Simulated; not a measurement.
# A ladder of settings on generalised stacking fault on (112) of a Nb-Li solid solution (54 atoms), part 2 of 2

Aim: see how far forces, energy and pressure of generalised stacking fault on (112) of a Nb-Li solid solution (54 atoms) move when the settings change, and what each change costs. A setting counts as converged where the r.m.s. difference of forces stays under 1 % of the r.m.s. force.

Kohn-Sham DFT, PBE, PAW (set soft_2), plane waves.

The cell: 30 Nb and 24 Li. The cell is under 6 Å thick along one periodic direction. The host structure and its lattice constant were typed by rule, without a check against the phase diagram.

So far. Step 8 (Support functions medium): Forces differ from the reference by 1.0 meV/Å r.m.s., 0.20 % of their size, well within a tolerance of 1 %; the energy by -0.54 meV/atom. It took 2.9 min and 18 cycles; the reference's time can't be set against it, since the two runs asked for unlike analyses. Step 9 (Another setting: total_charge = -1): Forces differ from the reference by 6.3 meV/Å r.m.s., 1.2 % of their size.

## (11) The reference in detail (continued)

Electrostatic potential energy in the ca plane at fractional y = 0.000, with atoms of Nb and Li within 0.2 Å of it. With pseudopotentials it is smooth inside the atoms' cores, unlike the true potential.

Values in eV, 13 rows by 16 columns, each cell a mean:
```
  0 -16   9  -4  -2   9 -11  -2   7 -18   7   9   5  10 -22 -35
  9   5   8 -43 -42   8   7   9  10  -8   8  -9 -36   5   6   4
 11  11   9 -37 -39   5 -26  -8  11  10  11 -23 -67  -2   2  -1
  8   5  11   2   1   3 -62 -32   8   0   9  -2 -26   4 -33 -44
  0 -16  10   5   5   8 -29 -12  -3 -53  -7  10   6   9 -33 -48
  6  -2   8 -30 -29   9   6   8  -5 -65 -14   0 -17   8   1  -4
 11  11   9 -46 -48   6  -9   2   7 -13   3 -21 -65  -2   7   5
 10   9  11  -9 -11   2 -58 -26  10   9  11 -10 -46   1 -22 -31
  1 -10  11  10  10   5 -49 -22   9  -1  10   8   2   8 -39 -56
  2 -11  10   6   7  11   0   5   8 -20   5   6  -3   9  -7 -17
 10   8  11  -8  -9  10   2   7  11   1   9 -16 -54   1   9   7
 11  10  11   3   2   5 -45 -19  11  11  11 -17 -60  -1  -8 -13
  5  -3  11   9  10   4 -59 -31   9   7  11   5  -8   7 -41 -53
```
Columns run along c (16.0 Å, from fractional 0.29 to 0.92 of the cell; values clipped at the 3rd and 97th percentile), rows up along a (8.8 Å). Atoms in or near the plane, at fractional coordinates: Li at (0.33, 0.63), Li at (0.33, 0.30), Li at (0.33, 0.96), Nb at (0.44, 0.84), Nb at (0.44, 0.51), Li at (0.44, 0.17), Nb at (0.55, 0.72), Nb at (0.55, 0.38), Nb at (0.55, 0.05), Nb at (0.66, 0.59), Li at (0.66, 0.26), Li at (0.66, 0.93), Nb at (0.77, 0.80), Nb at (0.77, 0.47) and more.

Valence density in the ca plane at fractional y = 0.000, with atoms of Nb and Li within 0.2 Å of it. It is the smooth field of the valence electrons, not physical close to the nuclei.

Values in e/Å³, 13 rows by 16 columns, each cell a mean:
```
0.7 3.5 0.1 0.6 0.6 0.2 1.1 0.6 0.1 3.4 0.1 0.2 0.3 0.2 1.8 2.5
0.1 0.2 0.2 3.0 2.9 0.2 0.3 0.2 0.1 1.5 0.1 0.9 2.6 0.3 0.3 0.3
0.1 0.1 0.2 2.6 2.8 0.3 2.0 0.9 0.1 0.1 0.1 1.8 4.6 0.6 0.5 0.6
0.1 0.2 0.1 0.5 0.5 0.4 4.3 2.4 0.2 0.4 0.2 0.6 1.9 0.4 2.5 3.1
0.7 3.4 0.1 0.3 0.3 0.2 2.1 1.2 0.7 3.7 0.9 0.2 0.3 0.2 2.4 3.4
0.2 0.8 0.1 2.2 2.1 0.2 0.3 0.2 0.8 4.5 1.3 0.5 1.4 0.3 0.5 0.7
0.1 0.1 0.2 3.2 3.4 0.3 0.9 0.4 0.2 1.0 0.4 1.8 4.5 0.6 0.3 0.3
0.1 0.1 0.1 0.9 1.1 0.5 4.0 2.0 0.1 0.1 0.1 1.0 3.2 0.5 1.7 2.3
0.5 2.1 0.1 0.1 0.1 0.3 3.4 1.7 0.1 0.5 0.1 0.2 0.4 0.2 2.9 3.8
0.5 2.1 0.1 0.2 0.2 0.1 0.5 0.3 0.1 4.1 0.2 0.3 0.7 0.2 0.9 1.4
0.1 0.1 0.0 2.0 2.2 0.1 0.4 0.3 0.1 0.4 0.1 1.4 3.8 0.5 0.2 0.3
0.1 0.0 0.1 0.4 0.4 0.3 3.1 1.5 0.1 0.1 0.1 1.4 4.2 0.6 0.9 1.2
0.2 0.7 0.1 0.1 0.1 0.3 4.1 2.3 0.1 0.1 0.1 0.3 0.9 0.3 2.9 3.7
```
Columns run along c (16.0 Å, from fractional 0.29 to 0.92 of the cell), rows up along a (8.8 Å). Atoms in or near the plane, at fractional coordinates: Li at (0.33, 0.63), Li at (0.33, 0.30), Li at (0.33, 0.96), Nb at (0.44, 0.84), Nb at (0.44, 0.51), Li at (0.44, 0.17), Nb at (0.55, 0.72), Nb at (0.55, 0.38), Nb at (0.55, 0.05), Nb at (0.66, 0.59), Li at (0.66, 0.26), Li at (0.66, 0.93), Nb at (0.77, 0.80), Nb at (0.77, 0.47) and more.

Within 0.4 eV of the Fermi level the largest share is Nb d (87 % of the projected weight).

## (12) Distances and neighbours

These statistics describe the geometry on which the runs were made.

Density 4.61 g/cm³, 19.72 Å³ an atom.

g(r), total and by pair (bins of 0.1 Å):

```
r (Å)  total  Nb-Nb  Nb-Li  Li-Li
 2.75   0.00   0.00   0.00   0.00
 2.85   0.07   0.23   0.00   0.00
 2.95  14.10  13.50  14.50  14.00
 3.05   0.38   0.41   0.51   0.00
 3.15   0.00   0.00   0.00   0.00
 3.25   0.00   0.00   0.00   0.00
 3.35   4.95   5.29   4.13   6.46
 3.45   2.91   3.51   2.61   2.74
 3.55   0.00   0.00   0.00   0.00
 3.65   0.00   0.00   0.00   0.00
 3.75   0.00   0.00   0.00   0.00
 3.85   0.00   0.00   0.00   0.00
 3.95   0.00   0.00   0.00   0.00
 4.05   0.00   0.00   0.00   0.00
 4.15   0.33   0.22   0.47   0.17
 4.25   0.07   0.00   0.07   0.17
 4.35   0.00   0.00   0.00   0.00
 4.45   0.00   0.00   0.00   0.00
 4.55   0.00   0.00   0.00   0.00
 4.65   0.00   0.00   0.00   0.00
 4.75   2.78   3.06   2.58   2.84
 4.85   4.77   6.15   2.93   7.20
 4.95   0.00   0.00   0.00   0.00
 5.05   0.41   0.44   0.37   0.46
 5.15   0.00   0.00   0.00   0.00
 5.25   0.00   0.00   0.00   0.00
 5.35   0.37   0.27   0.49   0.21
 5.45   0.00   0.00   0.00   0.00
 5.55   0.19   0.30   0.15   0.09
 5.65  10.70  10.20  11.10  10.30
 5.75   0.04   0.06   0.04   0.00
 5.85   3.22   3.39   3.07   3.33
 5.95   0.20   0.16   0.23   0.17
 6.05   0.19   0.26   0.13   0.24
 6.15   0.00   0.00   0.00   0.00
 6.25   0.00   0.00   0.00   0.00
 6.35   0.60   0.56   0.58   0.73
 6.45   0.00   0.00   0.00   0.00
 6.55   0.12   0.09   0.16   0.07
 6.65   0.04   0.00   0.05   0.07
 6.75   1.38   1.27   1.51   1.22
 6.85   0.36   0.40   0.33   0.38
 6.95   0.35   0.39   0.29   0.42
 7.05   0.01   0.04   0.00   0.00
```

A closer look about Nb23, which bears the longest force: 9 atoms, nearest first, numbered in the order of the input, with positions taken from that point.

```
atom      x      y      z  distance (Å)     Fx     Fy  Fz (eV/Å)
Nb23   0.00   0.00   0.00          0.00   1.65   0.08       1.78
Li20  -0.99  -2.36  -1.40          2.92   0.02  -0.07       0.15
Nb26   0.97  -2.38   1.39          2.92   0.22   0.00       0.21
Nb22   2.94   0.02  -0.02          2.94  -1.32  -0.02       1.56
Nb29  -0.99   0.01   2.77          2.94   0.70   0.03      -0.34
Li17   0.97   0.01  -2.78          2.95   0.22   0.02       0.01
Nb26   0.97   2.42   1.39          2.95   0.22   0.00       0.21
Li24  -2.96   0.01  -0.01          2.96  -0.03   0.01       0.24
Li20  -0.99   2.44  -1.40          2.98   0.02  -0.07       0.15
```

## (13) What came out

```yaml
free_energy_per_atom: -2619.5099 eV/atom
density: 4.606 g/cm³
pressure: -10.3 GPa
r_m_s_force_component: 0.5183 eV/Å
wall_time_of_the_8_dft_runs: 21 min
```

In words: No finished run tests a higher cutoff or a denser k-mesh on its own, so convergence there is open, and in a cell without a clear gap sampling can be the largest error. Of the numerical variants, support functions medium (0.20 %) and cutoff 300 eV (0.24 %) stay within 1 % of the reference. Among the changes of functional, dispersion, potentials or spin set against this reference that can be judged, functional BLYP moves the forces most, by 80 meV/Å r.m.s. (15 %). Left aside here: spin polarised (0.013 meV/Å). At 54 atoms the run with support functions medium takes roughly 1.5 times the time of plane waves (whose run also made extra analyses, so the like-for-like ratio is larger), in 18 SCF cycles against 9. Differences between support functions and plane waves include what basis error the plane-wave run still has.

143 levels are partly filled, by over 2 % (on the run's k-points), as in a metal.

Caveats: In the spin-polarised runs the search for a state of lower energy was switched off. The geometry was built by rule, was displaced at random and isn't relaxed at this level: its force components are 0.52 eV/Å r.m.s. The pressure of -10 GPa says that the cell would shrink at this level of theory. Charged cells carry a uniform neutralising background, with no correction for images.

Wall times in the study that this comes from, which may hold more runs than are used here (Li4Nb5, 54 atoms, k-mesh 2×4×1), all on 4 threads of Arm Neoverse V1, shared host:

| run | level | charge | cutoff | wall time |
| --- | --- | --- | --- | --- |
| SCF and DOS | PBE | 0 | 420 eV | 2 min |
| SCF and DOS | – | 0 | 420 eV | 2.1 min |
| SCF and DOS | RPBE | 0 | 420 eV | 1.8 min |
| SCF and DOS (altered settings) | PBE | 0 | 300 eV | 70 s |
| SCF and DOS | PBE, spin-polarised | 0 | 420 eV | 7.8 min |
| SCF and DOS | BLYP | 0 | 420 eV | 1.8 min |
| SCF | PBE, medium-accuracy support functions | 0 | 420 eV | 2.9 min |
| SCF and DOS | PBE | -1 | 420 eV | 2 min |

[Logs are printed without paths, hosts, clocks, repeated set-up lines and the standing remarks that a program may print on its own settings, such as how far it seeks lower states.]

[Hosts, paths, dates, database ids (printed as entryN), source tags and the programs' standing remarks are cut or masked in the printed files.]
